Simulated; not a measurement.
InP (honeycomb monolayer), computed twice by G0W0.

The cell holds 2 atoms: 1 In and 1 P. Its edges and angles: a = 4.172 Å, b = 4.172 Å, c = 24.200 Å, α = 90.0°, β = 90.0°, γ = 120.0°. Vacuum lies along c.

```xyz
2
Lattice="4.1723 0.0000 0.0000 -2.0861 3.6133 0.0000 0.0000 0.0000 24.2000" Properties=species:S:1:pos:R:3
In    0.0000    2.4089   11.8605
P     2.0861    1.2044   12.3395
```

The structure was relaxed with PBEsol. The runs that relaxed it are not among those shown.

The first (start PBEsol, 6×6×1 mesh, 328 empty bands, screening to 54 eV, PAW set soft_1 files; 8 threads of Arm Neoverse V1, shared host) gave, on its mesh: starting gap 1.16 eV, G0W0 gap 2.28 eV, mean of 1 + 4πα/V (set by the cell height) 2.88, 63 s.

Question: The second changes frequency model from contour deformation to plasmon pole. What does it give?

It gave: starting gap 1.16 eV, G0W0 gap 2.48 eV, mean of 1 + 4πα/V (set by the cell height) 2.88, 66 s. The G0W0 gap moves by +0.19 eV, +0.00 eV from the start and +0.19 eV from the correction. Σc changes by −0.11 eV at the valence top and +0.08 eV at the conduction bottom, and Σx − Vxc between them by +0.00 eV.

Limits: not at the basis limit; coarse mesh for a sheet; no spin-orbit coupling.

[Paths, hosts, dates, memory and timing lines, banners, echoed tables and standing remarks are left out of the program output.]

[Logs are printed without paths, hosts, clocks, repeated set-up lines and the standing remarks that a program may print on its own settings, such as how far it seeks lower states.]

[Runs of the session that timed out or met a known fault of the program may be left out.]

[Cells called generated may have been cut or substituted from an entry of the Crystallography Open Database or the Materials Project.]

[Hosts, paths, dates, database ids (printed as entryN), source tags and the programs' standing remarks are cut or masked in the printed files.]
